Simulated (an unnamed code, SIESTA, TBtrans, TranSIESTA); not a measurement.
**Green-function transport: Ca(111) with the stacking steps - -**

Aim: how much does the transmission of Ca(111) with the stacking steps - - hang on the level of theory? The current runs along the third cell vector; the first and last atoms are layers of the leads.

Calculated with SIESTA 5.4.2, TranSIESTA 5.4.2, TBtrans 5.4.2 and the unnamed code; PBE, numerical atomic orbitals (DZP), PseudoDojo norm-conserving files converted to PSML; other levels are named step by step, in the first sound run; inputs show where later runs differ.

Most raw output is cut from this account.

## (1) The starting structure

The cell holds 16 atoms: 16 Ca. Cell: a = 3.903 Å, b = 3.903 Å, c = 50.992 Å, α = 90.0°, β = 90.0°, γ = 60.0°. Regions: left electrode layer, 3 atoms (3 Ca); scattering region, 10 atoms (10 Ca); right electrode layer, 3 atoms (3 Ca). The structure's axis is c.

Structure file:

```cif
data_structure
_symmetry_space_group_name_H-M 'P 1'
_symmetry_Int_Tables_number 1
_cell_length_a 3.9032
_cell_length_b 3.9032
_cell_length_c 50.9916
_cell_angle_alpha 90.000
_cell_angle_beta 90.000
_cell_angle_gamma 60.000
_cell_volume 672.79
loop_
_atom_site_label
_atom_site_type_symbol
_atom_site_fract_x
_atom_site_fract_y
_atom_site_fract_z
_atom_site_occupancy
Ca1 Ca 0.00000 0.00000 0.03125 1
Ca2 Ca 0.33333 0.33333 0.09375 1
Ca3 Ca 0.66667 0.66667 0.15625 1
Ca4 Ca 0.00000 0.00000 0.21875 1
Ca5 Ca 0.33333 0.33333 0.28125 1
Ca6 Ca 0.66667 0.66667 0.34375 1
Ca7 Ca 0.33333 0.33333 0.40625 1
Ca8 Ca 0.00000 0.00000 0.46875 1
Ca9 Ca 0.33333 0.33333 0.53125 1
Ca10 Ca 0.66667 0.66667 0.59375 1
Ca11 Ca 0.00000 0.00000 0.65625 1
Ca12 Ca 0.33333 0.33333 0.71875 1
Ca13 Ca 0.66667 0.66667 0.78125 1
Ca14 Ca 0.00000 0.00000 0.84375 1
Ca15 Ca 0.33333 0.33333 0.90625 1
Ca16 Ca 0.66667 0.66667 0.96875 1
```

## (2) Bulk run of the lead

First the electrode alone: a periodic run of one principal layer, saved for the self-energies. Its Fermi level is the reference for all that follows.

The input, ELEC.fdf:

```
SystemLabel ELEC
NumberOfAtoms 3
NumberOfSpecies 1
%block ChemicalSpeciesLabel
  1 20 Ca
%endblock ChemicalSpeciesLabel
LatticeConstant 1.0 Ang
%block LatticeVectors
  3.903229 0.000000 0.000000
  1.951615 3.380296 0.000000
  0.000000 0.000000 9.560920
%endblock LatticeVectors
AtomicCoordinatesFormat Ang
%block AtomicCoordinatesAndAtomicSpecies
  0.000000 0.000000 1.593487 1
  1.951615 1.126765 4.780460 1
  3.903229 2.253531 7.967434 1
%endblock AtomicCoordinatesAndAtomicSpecies
XC.Functional GGA
XC.Authors PBE
PAO.BasisSize DZP
PAO.EnergyShift 0.01 Ry
PAO.SplitNorm 0.15
Mesh.Cutoff 300 Ry
ElectronicTemperature 300 K
Spin non-polarized
MaxSCFIterations 200
SCF.MustConverge true
SCF.DM.Tolerance 0.0001
SCF.H.Tolerance 0.001 eV
SCF.Mixer.Method Pulay
SCF.Mixer.Weight 0.05
SCF.Mixer.History 10
WriteMullikenPop 1
%block kgrid.MonkhorstPack
  8 0 0 0.0
  0 8 0 0.0
  0 0 10 0.0
%endblock kgrid.MonkhorstPack
Diag.ParallelOverK true
TS.HS.Save true
TS.DE.Save true
```

The run is started by

```console
> OMP_NUM_THREADS=1 mpirun -n 4 siesta ELEC.fdf > dzp.lead.out
```

On 4 MPI ranks of Intel Xeon 6975P-C (Granite Rapids), shared host.

This step gave:

```
free energy                                    : -3156.2976 eV
Fermi energy                                   : -3.110 eV
orbitals                                       : 27
largest coupling past the next principal layer : 0 eV
```

SIESTA lists orbital radii in bohr. The longest on the lead's atoms, 8.41 bohr, is 4.45 Å, so two such orbitals overlap up to 8.90 Å; the nearest atoms of layers two apart are 12.95 Å apart. The projectors of the pseudopotentials let the Hamiltonian reach a little farther than the overlap.

The open system couples each principal layer to its neighbours alone. The stored Hamiltonian has no element past the next layer.

## (3) The junction at zero bias, case PBE, DZP

This step: PBE, numerical atomic orbitals (DZP), PseudoDojo norm-conserving files converted to PSML; open system by non-equilibrium Green functions (TranSIESTA 5.4.2).

The scattering region is made self-consistent with the leads attached; the density comes from a contour in the complex plane, and the charge is free to flow in or out.

The input, DEV.fdf:

```
SystemLabel DEV
NumberOfAtoms 16
NumberOfSpecies 1
%block ChemicalSpeciesLabel
  1 20 Ca
%endblock ChemicalSpeciesLabel
LatticeConstant 1.0 Ang
%block LatticeVectors
  3.903229 0.000000 0.000000
  1.951615 3.380296 0.000000
  0.000000 0.000000 50.991576
%endblock LatticeVectors
AtomicCoordinatesFormat Ang
%block AtomicCoordinatesAndAtomicSpecies
  0.000000 0.000000 1.593487 1
  1.951615 1.126765 4.780460 1
  3.903229 2.253531 7.967434 1
  0.000000 0.000000 11.154407 1
  1.951615 1.126765 14.341381 1
  3.903229 2.253531 17.528354 1
  1.951615 1.126765 20.715328 1
  0.000000 0.000000 23.902301 1
  1.951615 1.126765 27.089275 1
  3.903229 2.253531 30.276248 1
  0.000000 0.000000 33.463222 1
  1.951615 1.126765 36.650195 1
  3.903229 2.253531 39.837169 1
  0.000000 0.000000 43.024142 1
  1.951615 1.126765 46.211116 1
  3.903229 2.253531 49.398089 1
%endblock AtomicCoordinatesAndAtomicSpecies
XC.Functional GGA
XC.Authors PBE
PAO.BasisSize DZP
PAO.EnergyShift 0.01 Ry
PAO.SplitNorm 0.15
Mesh.Cutoff 300 Ry
ElectronicTemperature 300 K
Spin non-polarized
MaxSCFIterations 200
SCF.MustConverge true
SCF.DM.Tolerance 0.002
SCF.H.Tolerance 0.03 eV
TS.SCF.DM.Tolerance 0.0001
TS.SCF.H.Tolerance 2.205e-04 Ry
SCF.Mixer.Method Pulay
SCF.Mixer.Weight 0.05
SCF.Mixer.History 10
WriteMullikenPop 1
%block kgrid.MonkhorstPack
  8 0 0 0.0
  0 8 0 0.0
  0 0 2 0.0
%endblock kgrid.MonkhorstPack
%block TS.Elecs
  Left
  Right
%endblock TS.Elecs
%block TS.Elec.Left
  HS ELEC.TSHS
  DM-init bulk
  chemical-potential Left
  semi-inf-direction -A3
  electrode-position 1
  bulk true
  Eta 0.0001 eV
  Out-of-core true
  tbt.Out-of-core false
%endblock TS.Elec.Left
%block TS.Elec.Right
  HS ELEC.TSHS
  DM-init bulk
  chemical-potential Right
  semi-inf-direction +A3
  electrode-position end -1
  bulk true
  Eta 0.0001 eV
  Out-of-core true
  tbt.Out-of-core false
%endblock TS.Elec.Right
%block TS.ChemPots
  Left
  Right
%endblock TS.ChemPots
%block TS.ChemPot.Left
  mu V/2
  contour.eq
    begin
      C-Left
      T-Left
    end
%endblock TS.ChemPot.Left
%block TS.Contour.C-Left
  part circle
  from -70.0 eV + V/2 to -10 kT + V/2
  points 40
  method g-legendre
%endblock TS.Contour.C-Left
%block TS.Contour.T-Left
  part tail
  from prev to inf
  points 10
  method g-fermi
%endblock TS.Contour.T-Left
%block TS.ChemPot.Right
  mu -V/2
  contour.eq
    begin
      C-Right
      T-Right
    end
%endblock TS.ChemPot.Right
%block TS.Contour.C-Right
  part circle
  from -70.0 eV - V/2 to -10 kT - V/2
  points 40
  method g-legendre
%endblock TS.Contour.C-Right
%block TS.Contour.T-Right
  part tail
  from prev to inf
  points 10
  method g-fermi
%endblock TS.Contour.T-Right
TS.Elecs.Neglect.Principal true
TS.Contours.Eq.Pole 2.5 eV
%block TS.Contours.nEq
  neq
%endblock TS.Contours.nEq
%block TS.Contour.nEq.neq
  part line
  from -|V|/2 - 5 kT to |V|/2 + 5 kT
  delta 0.02 eV
  method mid-rule
%endblock TS.Contour.nEq.neq
Diag.ParallelOverK true
SaveElectrostaticPotential true
DM.UseSaveDM true
SolutionMethod transiesta
TS.Voltage 0 eV
TS.SCF.dQ.Converge false
TS.Contours.nEq.Eta 0.005 eV
```

The run is started by

```console
> OMP_NUM_THREADS=1 mpirun -n 4 siesta DEV.fdf > dzp.scf0.out
```

Hardware: 4 MPI ranks.

This step gave:

- orbitals: 144
- excess charge of the open region: 0.0018 e

The open region is not held to a fixed charge; it ends 0.0018 electron over neutrality, which is small.

## (4) Transmission at zero bias, case PBE, DZP

This step: PBE, numerical atomic orbitals (DZP), PseudoDojo norm-conserving files converted to PSML; open system by non-equilibrium Green functions (TBtrans 5.4.2).

T(E) comes from the Green function of the saved Hamiltonian with both leads attached, energy by energy.

The input, TBT.fdf:

```
TS.Voltage 0 eV
%block TBT.k
  14 0 0 0.0
  0 14 0 0.0
  0 0 1 0.0
%endblock TBT.k
%block TBT.Contour.line
  from -1.02 eV to 1.02 eV
  delta 0.04 eV
  method mid-rule
%endblock TBT.Contour.line
TBT.T.Bulk true
TBT.DOS.Gf true
TBT.T.Eig 0
TBT.Elecs.Eta 0.0001 eV
%include DEV.fdf
```

The run is started by

```console
> OMP_NUM_THREADS=1 mpirun -n 4 tbtrans TBT.fdf > dzp.tbt0.out
```

Numbers from this step:

| Quantity | Value |
| --- | --- |
| transmission at the Fermi level | 1.090 |
| open channels of the lead | 1.198 |
| conductance | 1.096 G₀ |
| conductance per area | 6.44e14 S/m² |

One spin. Table of transmission by energy, zero at the Fermi level:

```tsv
energy (eV)	transmission
-1.000	0.994
-0.960	0.994
-0.880	1.01
-0.840	1.07
-0.800	0.954
-0.720	1.03
-0.680	1.06
-0.640	1.07
-0.600	1.12
-0.560	1.06
-0.520	1.06
-0.440	1.08
-0.400	1.07
-0.360	1.08
-0.280	1.03
-0.240	1.01
-0.200	1.03
-0.120	1.05
-0.080	1.05
-0.040	1.08
0.000	1.09
0.040	1.15
0.080	1.08
0.120	1.05
0.200	0.969
0.240	0.981
0.280	0.950
0.360	0.938
0.400	0.875
0.440	0.917
0.520	0.813
0.560	0.909
0.640	0.995
0.680	1.02
0.720	1.12
0.800	1.13
0.840	1.14
0.880	1.17
0.960	1.21
1.000	1.22
```

At the mean Fermi level; k in fractions of b1, b2. Transmission by k, the first 40 of 100 rows:

```tsv
k1	k2	weight	t
-0.4286	-1.24e-17	0.0102	1.701
-0.3571	9.60e-18	0.0102	0.9998
-0.2857	-7.14e-18	0.0102	8.81e-8
-0.2143	-6.22e-18	0.0102	0.9999
-0.1429	-3.57e-18	0.0102	0.9999
-0.07143	-1.79e-18	0.0102	0.9999
0	0	0.005102	0.9999
0.5	2.05e-17	0.005102	1.702
-0.4286	0.07143	0.0102	1.736
-0.3571	0.07143	0.0102	0.9812
-0.2857	0.07143	0.0102	0.9996
-0.2143	0.07143	0.0102	5.50e-6
-0.1429	0.07143	0.0102	0.9999
-0.07143	0.07143	0.0102	0.9999
0	0.07143	0.0102	0.9999
0.07143	0.07143	0.0102	0.9999
0.1429	0.07143	0.0102	0.9999
0.2143	0.07143	0.0102	0.9999
0.2857	0.07143	0.0102	5.49e-6
0.3571	0.07143	0.0102	0.9996
0.4286	0.07143	0.0102	0.9812
0.5	0.07143	0.0102	1.736
-0.4286	0.1429	0.0102	1.763
-0.3571	0.1429	0.0102	1.584
-0.2857	0.1429	0.0102	0.9991
-0.2143	0.1429	0.0102	0.9989
-0.1429	0.1429	0.0102	0.9978
-0.07143	0.1429	0.0102	0.9999
0	0.1429	0.0102	0.9999
0.07143	0.1429	0.0102	0.9999
0.1429	0.1429	0.0102	0.9999
0.2143	0.1429	0.0102	0.9999
0.2857	0.1429	0.0102	0.9978
0.3571	0.1429	0.0102	0.9989
0.4286	0.1429	0.0102	0.9991
0.5	0.1429	0.0102	1.584
-0.4286	0.2143	0.0102	1.657
-0.3571	0.2143	0.0102	1.657
-0.2857	0.2143	0.0102	0.9995
-0.2143	0.2143	0.0102	0.999
```

Mulliken DOS an atom, one spin over height of the atomic layer and energy from the Fermi level.

Ten even steps from '0' (0.240 states/eV) to '9' (0.501 states/eV), each cell a mean:
```
7352534436
7431335789
6444444336
7422245667
7444445668
4120212223
3122212124
2244421112
4221223434
4243433223
4221223333
2110112223
2211122334
3444443323
2111112223
3332222333
2221222222
2222222233
1000000001
1000000111
0000000011
0000000000
```
Columns: height of the atomic layer (Å) from 11.2 to 39.8; rows upwards: energy from the Fermi level (eV) from -1 to 1.

One spin. Open channels of the lead against energy, zero at the Fermi level:

```tsv
energy (eV)	open channels of the lead
-1.000	0.994
-0.960	0.994
-0.880	1.01
-0.840	1.08
-0.800	0.955
-0.720	1.05
-0.680	1.08
-0.640	1.08
-0.560	1.08
-0.520	1.08
-0.440	1.11
-0.400	1.11
-0.360	1.14
-0.280	1.11
-0.240	1.11
-0.200	1.11
-0.120	1.14
-0.080	1.14
-0.040	1.20
0.000	1.20
0.040	1.26
0.080	1.20
0.120	1.20
0.200	1.15
0.240	1.12
0.280	1.12
0.360	1.06
0.400	1.03
0.440	1.15
0.520	0.984
0.560	1.11
0.640	1.17
0.680	1.23
0.720	1.35
0.800	1.29
0.840	1.35
0.880	1.35
0.960	1.35
1.000	1.29
```

One spin; device region. Table of density of states, device by energy, zero at the Fermi level; read off at these points:

```tsv
energy (eV)	density of states, device (states/eV)
-1.000	2.49
-0.960	2.43
-0.880	2.38
-0.840	3.25
-0.800	2.37
-0.720	2.58
-0.680	2.62
-0.640	2.55
-0.600	3.58
-0.560	3.01
-0.520	3.03
-0.440	3.35
-0.400	3.11
-0.360	3.09
-0.280	3.00
-0.240	3.99
-0.200	2.98
-0.120	3.01
-0.080	2.90
-0.040	3.02
0.000	2.99
0.040	3.37
0.080	3.02
0.120	3.22
0.200	3.20
0.240	3.19
0.280	3.17
0.360	2.97
0.400	2.67
0.440	3.40
0.520	2.61
0.560	3.88
0.600	4.30
0.640	3.38
0.680	3.61
0.720	3.87
0.760	4.22
0.800	3.18
0.840	3.23
0.880	4.19
0.960	3.73
1.000	3.44
```

The conductance is 1.10 G0. By hand: With G0 = 2e²/h = 77.48 µS, G = 1.10 × 77.48 µS = 84.9 µS, a resistance of 11.8 kΩ a cell. Per area that is a resistance of 0.00155 Ω µm², or 0.141 fΩ m² once the contact resistance of the lead's 1.206 channels (thermal mean) is taken off.

## (5) The same cell by plane waves

This step: PBE, plane waves with PAW; transmission by layers (unnamed code).

Plane waves have no basis tied to the atoms, so this run checks the orbital bases from outside. It uses PAW potentials and a periodic cell whose end atoms stand for the leads. Level: PBE, plane waves with PAW; transmission by layers.

The input, input.yaml:

```yaml
crystal:
  lattice:
    - [3.9032294321, 0.0, 0.0]
    - [1.9516147161, 3.380295845, 0.0]
    - [0.0, 0.0, 50.9915757748]
  atoms:
    - { symbol: Ca, position: [0.0, 0.0, 0.03125] }
    - { symbol: Ca, position: [0.333333333, 0.333333333, 0.09375] }
    - { symbol: Ca, position: [0.666666667, 0.666666667, 0.15625] }
    - { symbol: Ca, position: [0.0, 0.0, 0.21875] }
    - { symbol: Ca, position: [0.333333333, 0.333333333, 0.28125] }
    - { symbol: Ca, position: [0.666666667, 0.666666667, 0.34375] }
    - { symbol: Ca, position: [0.333333333, 0.333333333, 0.40625] }
    - { symbol: Ca, position: [0.0, 0.0, 0.46875] }
    - { symbol: Ca, position: [0.333333333, 0.333333333, 0.53125] }
    - { symbol: Ca, position: [0.666666667, 0.666666667, 0.59375] }
    - { symbol: Ca, position: [0.0, 0.0, 0.65625] }
    - { symbol: Ca, position: [0.333333333, 0.333333333, 0.71875] }
    - { symbol: Ca, position: [0.666666667, 0.666666667, 0.78125] }
    - { symbol: Ca, position: [0.0, 0.0, 0.84375] }
    - { symbol: Ca, position: [0.333333333, 0.333333333, 0.90625] }
    - { symbol: Ca, position: [0.666666667, 0.666666667, 0.96875] }
kpoints:
  mp_grid: { grid: [8, 8, 1] }
hamiltonian:
  xc: pbe
scf:
  occupations: { method: fermi_dirac, width: 0.05 }
output:
  transmission: { leads: [[0, 3]], e_range: [-1.0, 1.0], de: 0.04, kmesh: [14, 14] }
  write_potential: true
  write_density: true
  volumetric_format: npy
```

The run is started by

```console
> dft run input.yaml --threads 4 --pin off --max-ram 7168MiB --backend cpu --events-out ev --progress --plain --runs-dir out
```

Elapsed: 59 s, on 4 threads; peak memory 1.6 GiB; 3.6 min of CPU time.

This step gave:

```yaml
free_energy: -29069.8533 eV
transmission_at_the_fermi_level: 0.7851
```

One spin. Transmission against energy, zero at the Fermi level:

```tsv
energy (eV)	transmission
-1.000	0.830
-0.920	0.836
-0.800	0.888
-0.720	0.867
-0.600	0.835
-0.520	0.822
-0.440	0.742
-0.320	0.703
-0.240	0.699
-0.160	0.670
-0.040	0.683
0.000	0.785
0.040	0.748
0.160	0.457
0.240	0.498
0.320	0.596
0.440	0.650
0.520	0.748
0.560	0.774
0.600	0.774
0.720	0.695
0.800	0.537
0.840	0.641
0.920	0.607
1.000	0.604
```

One spin. The open channels of the lead by energy, zero at the Fermi level:

```tsv
energy (eV)	open channels of the lead
-1.000	0.832
-0.920	0.842
-0.880	0.842
-0.800	0.903
-0.720	0.903
-0.640	0.872
-0.600	0.872
-0.520	0.872
-0.440	0.811
-0.360	0.796
-0.320	0.857
-0.240	0.735
-0.160	0.735
-0.120	0.786
-0.040	0.969
0.000	1.09
0.040	1
0.120	0.786
0.160	0.724
0.240	0.724
0.320	0.969
0.360	0.969
0.440	1
0.520	1.15
0.600	1.26
0.640	1.17
0.720	0.985
0.800	1.02
0.880	1.26
0.920	1.26
1.000	1.31
```

The transmission at the Fermi level is 0.785.

The transmission at the Fermi level comes to 0.785.

## (6) The junction at zero bias, case basis TZP

This step: PBE, numerical atomic orbitals (TZP), PseudoDojo norm-conserving files converted to PSML; open system by non-equilibrium Green functions (TranSIESTA 5.4.2).

Changed here: basis TZP. A smaller basis is cheaper as a rule and a larger one more complete; the conductance shows what that is worth. The electrode was run again at this level first.

DEV.fdf, as its differences from that of step 3:

```diff
@@ -33,3 +33,3 @@
 XC.Authors PBE
-PAO.BasisSize DZP
+PAO.BasisSize TZP
 PAO.EnergyShift 0.01 Ry
```

The run is started by

```console
> OMP_NUM_THREADS=1 mpirun -n 4 siesta DEV.fdf > tzp.scf0.out
```

The open region is not held to a fixed charge; it ends 0.0025 electron over neutrality, which is small.

## (7) T(E) at 0 V, case basis TZP

This step: PBE, numerical atomic orbitals (TZP), PseudoDojo norm-conserving files converted to PSML; open system by non-equilibrium Green functions (TBtrans 5.4.2).

TBT.fdf is that of step 4.

The run is started by

```console
> OMP_NUM_THREADS=1 mpirun -n 4 tbtrans TBT.fdf > tzp.tbt0.out
```

One spin. The transmission by energy, zero at the Fermi level:

energy (eV), transmission and a bar from the least value:
```
   -1.000       0.99 #######
   -0.920       0.98 ######
   -0.800       1.08 ###############
   -0.720       1.04 ############
   -0.600       1.10 #################
   -0.520       1.07 ###############
   -0.440       1.09 #################
   -0.320       1.08 ################
   -0.280       1.11 ##################
   -0.240       1.04 ###########
   -0.160       1.08 ################
   -0.120       1.09 #################
   -0.040       1.10 ##################
    0.000       1.11 ###################
    0.040       1.17 #########################
    0.160       1.04 ############
    0.240       1.01 #########
    0.320       0.94 ###
    0.440       0.96 ####
    0.520       0.92 
    0.600       0.96 ####
    0.720       1.12 ####################
    0.800       1.15 ######################
    0.920       1.20 ############################
    1.000       1.23 ##############################
```

The conductance is 1.12 G0, 1.9 % over that of the case PBE, DZP. Per area that is a resistance of 0.00152 Ω µm², or 0.113 fΩ m² once the contact resistance of the lead's 1.207 channels (thermal mean) is taken off.

## (8) The junction at zero bias, case periodic cell

This step: PBE, numerical atomic orbitals (DZP), PseudoDojo norm-conserving files converted to PSML; periodic run of the junction (SIESTA 5.4.2).

Changed here: periodic cell. A periodic run needs no contour and no self-energies in its cycle; at zero bias it agrees with the open one where the leads screen well.

DEV.fdf, as its differences from that of step 6:

```diff
@@ -33,3 +33,3 @@
 XC.Authors PBE
-PAO.BasisSize TZP
+PAO.BasisSize DZP
 PAO.EnergyShift 0.01 Ry
@@ -41,6 +41,4 @@
 SCF.MustConverge true
-SCF.DM.Tolerance 0.002
-SCF.H.Tolerance 0.03 eV
-TS.SCF.DM.Tolerance 0.0001
-TS.SCF.H.Tolerance 2.205e-04 Ry
+SCF.DM.Tolerance 0.0001
+SCF.H.Tolerance 0.001 eV
 SCF.Mixer.Method Pulay
@@ -138,5 +136,3 @@
 DM.UseSaveDM true
-SolutionMethod transiesta
-TS.Voltage 0 eV
-TS.SCF.dQ.Converge false
-TS.Contours.nEq.Eta 0.005 eV
+SolutionMethod diagon
+TS.HS.Save true
```

The run is started by

```console
> OMP_NUM_THREADS=1 mpirun -n 4 siesta DEV.fdf > periodic.scf0.out
```

Counted from each run's Fermi level, the end layer's on-site energies lie 0.013 eV from those of the bulk electrode, a small step on average.

## (9) T(E) at 0 V, case periodic cell

This step: PBE, numerical atomic orbitals (DZP), PseudoDojo norm-conserving files converted to PSML; Hamiltonian of the periodic cell between leads' self-energies (TBtrans 5.4.2).

TBT.fdf, as its differences from that of step 7:

```diff
@@ -1,2 +1,3 @@
 TS.Voltage 0 eV
+TBT.HS DEV.TSHS
 %block TBT.k
```

The run is started by

```console
> OMP_NUM_THREADS=1 mpirun -n 4 tbtrans TBT.fdf > periodic.tbt0.out
```

One spin. The transmission by energy, zero at the Fermi level:

```tsv
energy (eV)	transmission
-1.000	0.994
-0.960	0.994
-0.880	1.01
-0.840	1.07
-0.800	0.953
-0.720	1.03
-0.680	1.06
-0.640	1.07
-0.600	1.12
-0.560	1.06
-0.520	1.06
-0.440	1.08
-0.400	1.07
-0.360	1.08
-0.280	1.03
-0.240	1.00
-0.200	1.03
-0.120	1.05
-0.080	1.05
-0.040	1.08
0.000	1.09
0.040	1.15
0.080	1.08
0.120	1.05
0.200	0.970
0.240	0.979
0.280	0.947
0.360	0.935
0.400	0.874
0.440	0.917
0.520	0.813
0.560	0.909
0.640	0.995
0.680	1.02
0.720	1.12
0.800	1.13
0.840	1.14
0.880	1.17
0.960	1.21
1.000	1.22
```

The conductance is 1.10 G0, within 0.5 % of that of the case PBE, DZP. Per area that is a resistance of 0.00155 Ω µm², or 0.142 fΩ m² once the contact resistance of the lead's 1.206 channels (thermal mean) is taken off.

(Part 1 of 2 ends here.)

[Logs are printed without paths, hosts, clocks, repeated set-up lines and the standing remarks that a program may print on its own settings, such as how far it seeks lower states.]

[Hosts, paths, dates, database ids (printed as entryN), source tags and the programs' standing remarks are cut or masked in the printed files.]
